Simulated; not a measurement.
# Ta/BP/Ta: the effect of an inserted layer, part 5 of 7

What does a monolayer at the interface do to tunnelling in Ta/BP/Ta? Both electrodes are Ta bcc(001); the barrier is BP zinc blende(001) (B and B faces). In the first transport cell, after relaxation, the nearest pair of electrode and barrier is Ta–B at 2.46 Å, at a slant, at the lower face and Ta–B at 2.46 Å, at a slant, at the upper one. Added layers are forced onto the same net, whatever their own spacing. All share a net of side 3.31 Å, which strains the lower electrode by +0.0 % and the barrier by +2.9 %, against typed lattice constants near PBE's. The first steps treat the bulk electrodes alone.

PBE DFT, plane waves, PAW files (the session's first sound run).

So far, transmission at the Fermi level (a spin, zone mean): step 4 (transmission over a wide range of energy, inserted clean, atomic planes in the …) 0.0258; step 5 (conductance, inserted clean, atomic planes in the barrier 9) 0.0326.

## (7) Transmission over a wide range of energy, inserted 1 monolayer of Au at the left face, gap between the electrodes 12.54 Å

This step: PBE DFT, plane waves, PAW files; ballistic transmission by layer matching between semi-infinite leads.

System of this step: Ta/1 monolayer of Au/BP/Ta. The cell holds 32 atoms: 22 Ta, 1 Au, 5 B and 4 P. Cell: a = 3.310 Å, b = 3.310 Å, c = 59.974 Å, α = 90.0°, β = 90.0°, γ = 90.0°. Regions: left electrode, 11 atoms (11 Ta); barrier, 10 atoms (1 Au, 5 B and 4 P); right electrode, 11 atoms (11 Ta). Vacuum lies along c.

A wide window again for the changed junction, to set beside the clean one.

File input.yaml:

```yaml
crystal:
  lattice:
    - [3.31, 0.0, 0.0]
    - [0.0, 3.31, 0.0]
    - [0.0, 0.0, 59.9738389133]
  atoms:
    - { symbol: Ta, position: [0.0, 0.0, 0.1167175576] }
    - { symbol: Ta, position: [0.5, 0.5, 0.1445301326] }
    - { symbol: Ta, position: [0.0, 0.0, 0.1723427076] }
    - { symbol: Ta, position: [0.5, 0.5, 0.2001552826] }
    - { symbol: Ta, position: [0.0, 0.0, 0.2279678576] }
    - { symbol: Ta, position: [0.5, 0.5, 0.2557804326] }
    - { symbol: Ta, position: [0.0, 0.0, 0.2835930076] }
    - { symbol: Ta, position: [0.5, 0.5, 0.3114055827] }
    - { symbol: Ta, position: [0.0, 0.0, 0.3392181577] }
    - { symbol: Ta, position: [0.5, 0.5, 0.3670307327] }
    - { symbol: Ta, position: [0.0, 0.0, 0.3951516001] }
    - { symbol: Au, position: [0.5, 0.5, 0.4195285538] }
    - { symbol: B, position: [0.0, 0.0, 0.4395404557] }
    - { symbol: P, position: [0.5, 0.0, 0.4590062429] }
    - { symbol: B, position: [0.5, 0.5, 0.4783773968] }
    - { symbol: P, position: [0.0, 0.5, 0.4969291406] }
    - { symbol: B, position: [0.0, 0.0, 0.5157187316] }
    - { symbol: P, position: [0.5, 0.0, 0.5342874117] }
    - { symbol: B, position: [0.5, 0.5, 0.5527141268] }
    - { symbol: P, position: [0.0, 0.5, 0.5709547137] }
    - { symbol: B, position: [0.0, 0.0, 0.591674038] }
    - { symbol: Ta, position: [0.5, 0.5, 0.6042442747] }
    - { symbol: Ta, position: [0.0, 0.0, 0.6329692673] }
    - { symbol: Ta, position: [0.5, 0.5, 0.6607818423] }
    - { symbol: Ta, position: [0.0, 0.0, 0.6885944173] }
    - { symbol: Ta, position: [0.5, 0.5, 0.7164069924] }
    - { symbol: Ta, position: [0.0, 0.0, 0.7442195674] }
    - { symbol: Ta, position: [0.5, 0.5, 0.7720321424] }
    - { symbol: Ta, position: [0.0, 0.0, 0.7998447174] }
    - { symbol: Ta, position: [0.5, 0.5, 0.8276572924] }
    - { symbol: Ta, position: [0.0, 0.0, 0.8554698674] }
    - { symbol: Ta, position: [0.5, 0.5, 0.8832824424] }
kpoints:
  mp_grid: { grid: [8, 8, 1] }
scf:
  occupations: { method: fermi_dirac, width: 0.1 }
  max_iter: 150
hamiltonian:
  xc: pbe
output:
  transmission:
    kmesh: [10, 10]
    e_range: [-2.5, 2.5]
    de: 0.1
    leads: [[4, 5], [26, 27]]
  dos: { projected: true, e_range: [-6, 5], de: 0.05 }
  write_potential: true
  write_density: true
  volumetric_format: npy
  elf: true
```

On the command line:

```console
> dft run input.yaml --threads 4 --pin off --max-ram 12288MiB --backend cpu --events-out ev --progress --plain --runs-dir out
```

Numbers of over 12 decimals in the logs are rounded to 6 here.

The log of the run:

```text
[...]
Crystal: 32 atoms, lattice volume = 657.079 Å³
Basis set: ecut = 420 eV, 12937 PW (Γ)
Bands: 204, of which v1, the nominal top of the filled ones, is band 170 counted from 1 (169 counted from 0)
Symmetry: 4 space group operations
[...]
k-points: 25 of 64
[...]
SCF iter   1: F=—  HF=-235461.419859 eV  |F-HF|=—  |Δ(HF+E_count)|=         —  Δρ=1.98e-2  dr2=1.04e3  ethr=1.77e-3  ⟨swp⟩=10.2  Hψ=26081  notcnv=0  defer=33
[...]
SCF iter  10: F=-235459.229299 eV  HF=-235459.229299 eV  |F-HF|=9.08e-9  |Δ(HF+E_count)|=   6.23e-9  Δρ=6.44e-7  dr2=1.46e-8  ethr=2.94e-11  ⟨swp⟩=16.7  Hψ=17413  notcnv=0
SCF 1 converged in 10 iterations: F = -235459.229299 eV  dr2 = 1.46e-8
[...]
transmission: 218 of 2160 steps passed
transmission: 434 of 2160 steps passed
[...]
transmission: 2160 of 2160 steps passed
[...]
SCF converged after 10 iterations
Free energy (F): -235459.229299 eV
[...]
Internal energy: -235458.313449 eV  (E = F + TS)
E sigma→0 (E₀):  -235458.771374 eV
Entropy (-TS):   -0.915850 eV (-28.620 meV/atom)
Fermi energy:    12.652677 eV
[...]
--- Band table (eV; the first three rows and the last of 25) ---
  k-point 0: bands = [... 166 lower, 13.3153, 13.3205, 13.3213, 13.3235, 13.3291, 13.3361, 13.4160, 13.4666, ... 30 higher]
  k-point 1: bands = [... 166 lower, 13.0172, 13.0866, 13.1128, 13.2111, 13.2131, 13.2359, 13.2564, 13.3349, ... 30 higher]
  k-point 2: bands = [... 166 lower, 12.5995, 12.6631, 12.7494, 12.8131, 12.8223, 13.0443, 13.0605, 13.0881, ... 30 higher]
  k-point 24: bands = [... 166 lower, 12.4592, 12.5826, 12.5894, 12.6101, 12.9711, 13.0790, 13.2521, 13.2734, ... 30 higher]
--- Transmission ---
  basis      : 97 plane waves across, 60 finite elements along
  points     : 36, standing for a mesh of 10 x 10
[...]
channels       : 2.270000e0 a spin
[...]
slowest decay  : 0.0333 /Å at (0.4000, 0.3000)
[...]
channels       : 2.270000e0 a spin
[...]
slowest decay  : 0.0358 /Å at (0.4000, 0.3000)
  junction   : crystal 0 to crystal 1, 15.20 to 44.50 Å
    transmission   : 1.089334e-2 a spin
[...]
```

Wall time 5.3 min (4 threads of AMD EPYC 7R32 (Zen 2), shared host); peak memory 5.1 GiB.

This step gave:

| Quantity | Value |
| --- | --- |
| free energy | -235459.2293 eV |
| Fermi energy | 12.65 eV |
| transmission at the Fermi level (a spin, zone mean) | 0.01089 |
| channels of the lower lead | 2.27 |
| channels of the upper lead | 2.27 |
| potential step in the lower lead | 17.5 meV |
| potential step in the upper lead | 11.2 meV |

One spin. Transmission, zone mean against energy, zero at the Fermi level:

energy (eV), transmission, zone mean and a bar:
```
    -2.50      0.018 #
    -2.30      0.048 #####
    -2.20      0.018 #
    -2.00      0.012 
    -1.80      0.040 ####
    -1.60      0.051 #####
    -1.50      0.055 ######
    -1.30      0.028 ###
    -1.20      0.056 ######
    -1.10      0.034 ###
    -0.90      0.022 ##
    -0.80      0.016 #
    -0.60      0.011 
    -0.40      0.030 ###
    -0.30      0.022 ##
    -0.10      0.012 
     0.00      0.011 
     0.10      0.015 #
     0.30      0.018 #
     0.40      0.030 ###
     0.60      0.011 
     0.80      0.017 #
     0.90      0.015 #
     1.00      0.067 ########
     1.10      0.008 
     1.30      0.010 
     1.50      0.021 ##
     1.60      0.018 #
     1.80      0.034 ###
     2.00      0.051 #####
     2.20      0.071 ########
     2.30      0.140 #################
     2.40      0.243 ##############################
     2.50      0.221 ###########################
```

One spin. The open channels, zone mean by energy, zero at the Fermi level:

```
energy (eV)  lower lead  upper lead
      -2.50        0.87        0.87
      -2.30        0.87        0.87
      -2.20        0.87        0.87
      -2.00        0.55        0.55
      -1.80        0.75        0.75
      -1.60        0.95        0.95
      -1.50        1.73        1.73
      -1.30        2.29        2.29
      -1.10        2.19        2.19
      -0.90        2.23        2.23
      -0.80        1.87        1.87
      -0.60        2.35        2.35
      -0.40        3.07        3.07
      -0.30        2.91        2.91
      -0.10        2.59        2.59
       0.00        2.27        2.27
       0.10        2.35        2.35
       0.30        1.75        1.75
       0.40        1.75        1.75
       0.60        1.47        1.47
       0.80        1.06        1.06
       0.90        1.02        1.02
       1.10        0.78        0.78
       1.30         0.7         0.7
       1.50         0.7         0.7
       1.60        0.84        0.84
       1.80         1.4         1.4
       2.00        1.56        1.56
       2.20        1.52        1.52
       2.30        1.64        1.64
       2.50        2.28        2.28
```

Transmission over k1 and k2. At 0.0000 eV from the Fermi level.

Ten even steps from '0' (0.000) to '9' (0.109):
```
0000111000
0000111000
0001909100
0000000000
0021000120
0000000000
0001909100
0000111000
0000111000
0000505000
```
Columns: k1 (b1) from -0.5 to 0.4; rows upwards: k2 (b2) from -0.5 to 0.4.

Open channels of the lower lead over k1 and k2. At 0.0000 eV from the Fermi level.

Ten even steps from '_' (0.00) to '@' (5.00):
```
====__**%%@@%%**__==
____::::******::::__
==**::==******==::**
%%%%****::::::****%%
%%@@****::::::****@@
%%%%****::::::****%%
==**::==******==::**
____::::******::::__
====__**%%@@%%**__==
====__==%%%%%%==__==
```
Columns: k1 (b1) from -0.5 to 0.4; rows upwards: k2 (b2) from -0.5 to 0.4.

Projected DOS an atom over height of the atomic layer and energy from the Fermi level. Layers: Ta Ta Ta Ta Ta Ta Ta Ta Ta Ta Ta Au B P B P B P B P B Ta Ta Ta Ta Ta Ta Ta Ta Ta Ta Ta; projections on atoms miss part of the total, and the computed bands can run out at the top of the range; a column is the mean of 2 neighbouring layers, the last of those left over.

Values in states/eV, 22 rows by 16 columns, each cell a mean:
```
0.91 0.68 0.79 0.65 0.82 0.48 0.43 0.33 0.43 0.39 0.56 0.84 0.66 0.78 0.69 0.91
1.14 0.62 0.62 0.58 0.58 0.39 0.23 0.18 0.21 0.27 0.47 0.70 0.55 0.62 0.60 1.13
0.81 0.37 0.37 0.37 0.45 0.49 0.28 0.24 0.26 0.34 0.50 0.61 0.46 0.43 0.43 0.87
0.66 0.28 0.23 0.24 0.42 0.80 0.19 0.17 0.21 0.39 0.64 0.47 0.21 0.18 0.23 0.60
1.26 0.42 0.30 0.33 0.42 0.93 0.21 0.16 0.15 0.28 0.56 0.47 0.31 0.31 0.44 1.29
1.86 0.70 0.69 0.65 0.50 0.68 0.20 0.07 0.07 0.15 0.37 0.53 0.64 0.66 0.69 1.84
1.10 1.03 1.13 1.19 0.93 0.67 0.21 0.07 0.05 0.12 0.37 0.81 1.11 1.13 1.01 1.06
1.26 1.47 1.70 1.70 1.37 0.61 0.27 0.07 0.04 0.13 0.51 1.24 1.69 1.78 1.51 1.35
1.39 1.46 1.48 1.43 1.52 0.58 0.23 0.07 0.04 0.11 0.62 1.37 1.45 1.41 1.43 1.31
1.45 1.63 1.47 1.51 1.56 0.63 0.29 0.12 0.06 0.09 0.57 1.45 1.50 1.45 1.61 1.44
1.46 1.63 1.66 1.59 1.26 0.63 0.28 0.11 0.07 0.09 0.67 1.35 1.64 1.72 1.66 1.52
1.20 0.47 0.48 0.48 0.91 0.87 0.46 0.24 0.17 0.16 0.65 0.96 0.49 0.44 0.46 1.17
0.63 0.43 0.35 0.46 0.68 0.57 0.34 0.23 0.19 0.23 0.79 0.88 0.55 0.39 0.45 0.63
0.90 0.89 1.00 0.96 0.90 0.57 0.37 0.37 0.28 0.15 0.44 0.75 0.86 0.99 0.90 0.92
1.18 1.01 1.02 0.97 0.98 0.64 0.52 0.51 0.47 0.26 0.72 0.96 1.00 1.02 1.02 1.19
0.79 0.84 0.79 0.83 0.79 0.79 0.39 0.53 0.47 0.25 0.49 0.75 0.80 0.76 0.81 0.76
0.53 0.63 0.58 0.61 0.55 0.44 0.27 0.43 0.43 0.30 0.37 0.49 0.64 0.62 0.66 0.55
0.44 0.56 0.53 0.52 0.43 0.48 0.37 0.56 0.62 0.46 0.52 0.44 0.48 0.51 0.54 0.43
0.27 0.32 0.30 0.30 0.28 0.89 0.45 0.59 0.55 0.50 0.52 0.38 0.30 0.30 0.31 0.27
0.22 0.24 0.23 0.22 0.23 1.38 0.34 0.54 0.63 0.52 0.38 0.28 0.22 0.22 0.23 0.21
0.13 0.13 0.14 0.13 0.18 2.39 0.30 0.29 0.45 0.46 0.33 0.18 0.14 0.15 0.13 0.14
0.13 0.10 0.09 0.12 0.18 2.87 0.46 0.37 0.42 0.43 0.26 0.13 0.11 0.08 0.10 0.12
```
Columns: height of the atomic layer (Å) from 7.83 to 52.1 (not evenly spaced); rows upwards: energy from the Fermi level (eV) from -6 to 2.65.

ELF in the ca plane at fractional y = 0.500, with atoms of Ta and Au and B and P within 0.2 Å of it. It is the smooth field of the valence electrons, not physical close to the nuclei.

Ten even steps from '0' (0.01) to '9' (0.93), each cell a mean:
```
24554454224664322211210000268501662000168611
22355532222344333332210002489975531001379976
65235424665223334554210024469985310013458986
57324226547313345765320145314763100135413664
37324226327412346775420146202652000136301553
66235326667323335664310135447974200024436875
43245423443234334443210013479986420012469987
13455543112554333222210001379833651000269843
45544455435664222111210000267201662000157300
```
Columns run along c (16.0 Å, from fractional 0.32 to 0.58 of the cell), rows up along a (3.3 Å). Atoms in or near the plane, at fractional coordinates: Ta at (0.37, 0.50), Au at (0.42, 0.50), B at (0.48, 0.50), P at (0.50, 0.00), B at (0.55, 0.50), P at (0.57, 0.00).

Valence density in the ca plane at fractional y = 0.500, with atoms of Ta and Au and B and P within 0.2 Å of it. It is the smooth field of the valence electrons, not physical close to the nuclei.

Values in e/Å³, 5 rows by 16 columns, each cell a mean:
```
 0  0  0  0  0  0  0  0  0  0  1  0  0  0  0  1
 2  0  1  3  0  1  5  1  0  0  1  0  0  0  1  1
 3  0  2  4  1  2 10  1  0  1  1  0  0  0  1  0
 1  0  1  2  0  1  3  0  0  0  1  0  0  0  1  1
 0  0  0  0  0  0  0  0  0  0  1  0  0  0  0  0
```
Columns run along c (16.0 Å, from fractional 0.32 to 0.58 of the cell), rows up along a (3.3 Å). Atoms in or near the plane, at fractional coordinates: Ta at (0.37, 0.50), Au at (0.42, 0.50), B at (0.48, 0.50), P at (0.50, 0.00), B at (0.55, 0.50), P at (0.57, 0.00).

Electrostatic potential energy in the ca plane at fractional y = 0.500, with atoms of Ta and Au and B and P within 0.2 Å of it. With pseudopotentials it is smooth inside the atoms' cores, unlike the true potential.

Ten even steps from '0' (-61 eV) to '9' (15 eV), each cell a mean:
```
99973015899999984004899999999999999999999999
99987557999999987557888789999998778999998778
98778889999998778888875457999986446899986446
95237999999996326999851015899963004799973003
84127999999996115999851005899962003799973002
97458999999997547999863136899974225899975224
99888778999999888778886668999987667999997667
99985226899999985225898899999999999999999999
99972004899999983003799999999999999999999999
```
Columns run along c (16.0 Å, from fractional 0.46 to 0.73 of the cell; values clipped at the 3rd and 97th percentile), rows up along a (3.3 Å). Atoms in or near the plane, at fractional coordinates: B at (0.48, 0.50), P at (0.50, 0.00), B at (0.55, 0.50), P at (0.57, 0.00), Ta at (0.60, 0.50), Ta at (0.66, 0.50), Ta at (0.72, 0.50).

At the Fermi level the transmission is 0.011, as a zone mean for one spin on this coarse mesh. In the worse lead the potential repeats within 18 meV, which the program lets pass.

## (8) Conductance on a fine mesh, inserted 1 monolayer of Au at the left face, gap between the electrodes 12.54 Å

The conductance of the changed junction, on the mesh and energies of the first conductance run.

Changes to input.yaml since step 7:

```diff
@@ -47,10 +47,5 @@
   transmission:
-    kmesh: [10, 10]
-    e_range: [-2.5, 2.5]
-    de: 0.1
+    kmesh: [22, 22]
+    e_range: [-0.26, 0.27]
+    de: 0.0375
     leads: [[4, 5], [26, 27]]
-  dos: { projected: true, e_range: [-6, 5], de: 0.05 }
-  write_potential: true
-  write_density: true
-  volumetric_format: npy
-  elf: true
```

The log of the run:

```text
[...]
Crystal: 32 atoms, lattice volume = 657.079 Å³
Basis set: ecut = 420 eV, 12937 PW (Γ)
Bands: 204, of which v1, the nominal top of the filled ones, is band 170 counted from 1 (169 counted from 0)
Symmetry: 4 space group operations
[...]
k-points: 25 of 64
[...]
SCF iter   1: F=—  HF=-235461.419859 eV  |F-HF|=—  |Δ(HF+E_count)|=         —  Δρ=1.98e-2  dr2=1.04e3  ethr=1.77e-3  ⟨swp⟩=10.2  Hψ=26081  notcnv=0  defer=33
[...]
SCF iter  10: F=-235459.229299 eV  HF=-235459.229299 eV  |F-HF|=9.08e-9  |Δ(HF+E_count)|=   6.23e-9  Δρ=6.44e-7  dr2=1.46e-8  ethr=2.94e-11  ⟨swp⟩=16.7  Hψ=17413  notcnv=0
SCF 1 converged in 10 iterations: F = -235459.229299 eV  dr2 = 1.46e-8
[...]
transmission: 824 of 8208 steps passed
transmission: 1642 of 8208 steps passed
[...]
transmission: 8208 of 8208 steps passed
SCF converged after 10 iterations
Free energy (F): -235459.229299 eV
[...]
Internal energy: -235458.313449 eV  (E = F + TS)
E sigma→0 (E₀):  -235458.771374 eV
Entropy (-TS):   -0.915850 eV (-28.620 meV/atom)
Fermi energy:    12.652677 eV
[...]
--- Band table (eV; the first three rows and the last of 25) ---
  k-point 0: bands = [... 166 lower, 13.3153, 13.3205, 13.3213, 13.3235, 13.3291, 13.3361, 13.4160, 13.4666, ... 30 higher]
  k-point 1: bands = [... 166 lower, 13.0172, 13.0866, 13.1128, 13.2111, 13.2131, 13.2359, 13.2564, 13.3349, ... 30 higher]
  k-point 2: bands = [... 166 lower, 12.5995, 12.6631, 12.7494, 12.8131, 12.8223, 13.0443, 13.0605, 13.0881, ... 30 higher]
  k-point 24: bands = [... 166 lower, 12.4592, 12.5826, 12.5894, 12.6101, 12.9711, 13.0790, 13.2521, 13.2734, ... 30 higher]
--- Transmission ---
  basis      : 97 plane waves across, 57 finite elements along
  points     : 144, standing for a mesh of 22 x 22
[...]
filled         : 17.4 meV over the level at which it is neutral
    channels       : 2.502066e0 a spin
[...]
slowest decay  : 0.0279 /Å at (0.2727, 0.4545)
[...]
filled         : 17.9 meV over the level at which it is neutral
    channels       : 2.502066e0 a spin
[...]
slowest decay  : 0.0300 /Å at (0.2727, 0.4545)
  junction   : crystal 0 to crystal 1, 15.20 to 44.50 Å
    transmission   : 3.140441e-2 a spin
[...]
resistance     : 5.9988e-2 Ω µm² beyond half of each lead's own
```

Elapsed: 9.2 min, on 4 threads; peak memory 4.2 GiB.

This step gave:

```yaml
transmission_at_the_fermi_level_a_spin_zone_mean: 0.03140
channels_of_the_lower_lead: 2.502
channels_of_the_upper_lead: 2.502
junction_conductance: 1.65e13 S/m²
error_estimates_by_source_in_the_log_s_order: 0.5, 25.9, 50.7, 34.9, 2.3 %
resistance_area_product_beyond_the_leads: 0.05999 Ω um²
```

One spin. Table of transmission, zone mean by energy, zero at the Fermi level:

```
energy (eV)  transmission, zone mean
     -0.260                   0.0208
     -0.223                   0.0294
     -0.185                   0.0184
     -0.147                   0.0165
     -0.110                   0.0228
     -0.072                   0.0198
     -0.035                   0.0191
      0.003                   0.0314
      0.040                   0.0198
      0.077                   0.0174
      0.115                   0.0189
      0.152                   0.0152
      0.190                   0.0150
      0.228                   0.0173
      0.265                   0.0159
```

One spin. Table of open channels, zone mean by energy, zero at the Fermi level:

```
energy (eV)  lower lead  upper lead
     -0.260        3.02        3.01
     -0.223        2.96        2.96
     -0.185        2.86        2.86
     -0.147        2.70        2.70
     -0.110        2.66        2.66
     -0.072        2.58        2.58
     -0.035        2.57        2.57
      0.003        2.50        2.50
      0.040        2.42        2.42
      0.077        2.31        2.31
      0.115        2.21        2.21
      0.152        2.15        2.15
      0.190        2.11        2.11
      0.228        2.03        2.03
      0.265        2.01        2.01
```

Transmission over k1 and k2. At 0.0025 eV from the Fermi level; zeros and values more than six decades under the largest are shown at that floor.

log10 of the mean of each cell. Values, 12 rows by 16 columns:
```
-2.7 -2.5 -2.7 -3.6 -3.7 -2.3 -1.6 -1.6 -1.9 -1.6 -1.7 -2.8 -4.0 -3.2 -2.6 -2.5
-2.1 -2.5 -3.3 -4.6 -4.1 -2.4 -1.7 -1.3 -1.4 -1.4 -1.9 -2.8 -4.1 -4.1 -3.1 -2.4
-2.5 -3.0 -3.7 -1.2 -1.1 -2.0 -1.5 -1.3 -1.7 -1.3 -1.7 -1.9 -0.9 -1.8 -3.7 -2.8
-2.8 -2.7 -3.0 -1.2 -1.1 -1.5 -1.0 -0.7 -1.1 -0.8 -1.0 -1.7 -0.9 -1.8 -2.9 -2.7
-2.1 -2.2 -2.5 -2.5 -2.1 -1.5 -1.0 -0.5 -0.9 -0.6 -1.1 -1.8 -2.2 -2.6 -2.4 -2.2
-2.3 -2.3 -2.0 -1.5 -1.3 -1.4 -1.5 -3.5 -3.7 -3.4 -1.4 -1.5 -1.3 -1.6 -2.1 -2.3
-2.1 -2.2 -2.3 -1.9 -1.5 -1.5 -1.4 -2.4 -3.3 -2.2 -1.3 -1.5 -1.6 -2.1 -2.3 -2.2
-2.4 -2.4 -2.8 -3.1 -2.7 -1.5 -0.8 -0.3 -0.7 -0.4 -0.9 -1.9 -2.9 -3.1 -2.6 -2.4
-3.0 -3.3 -3.5 -0.9 -0.8 -1.7 -1.2 -1.4 -1.9 -1.2 -1.3 -1.6 -0.6 -1.5 -3.4 -3.2
-2.1 -2.5 -3.5 -3.6 -3.0 -2.4 -1.7 -1.3 -1.4 -1.4 -2.0 -2.5 -3.2 -3.5 -3.3 -2.4
-2.6 -2.6 -2.9 -4.2 -4.0 -2.3 -1.7 -1.5 -1.6 -1.5 -1.8 -2.8 -4.3 -3.5 -2.8 -2.6
-2.5 -2.5 -2.8 -3.4 -3.4 -2.2 -1.4 -1.5 -2.0 -1.4 -1.5 -3.0 -3.5 -3.1 -2.8 -2.4
```
Columns: k1 (b1) from -0.5 to 0.455; rows upwards: k2 (b2) from -0.5 to 0.455.

G = 1.7e13 S/m² (1/G = 0.0606 Ω µm²), 0.69 times the clean junction, a change inside the error estimates. The largest error estimate is 51 %, from the mesh across the current. In the worse lead the potential repeats within 18 meV, which the program lets pass, though it still puts 35 % of error on the junction's conductance through them.

(Continued in part 6 of 7.)

[Logs are printed without paths, hosts, clocks, repeated set-up lines and the standing remarks that a program may print on its own settings, such as how far it seeks lower states.]

[Hosts, paths, dates, database ids (printed as entryN), source tags and the programs' standing remarks are cut or masked in the printed files.]
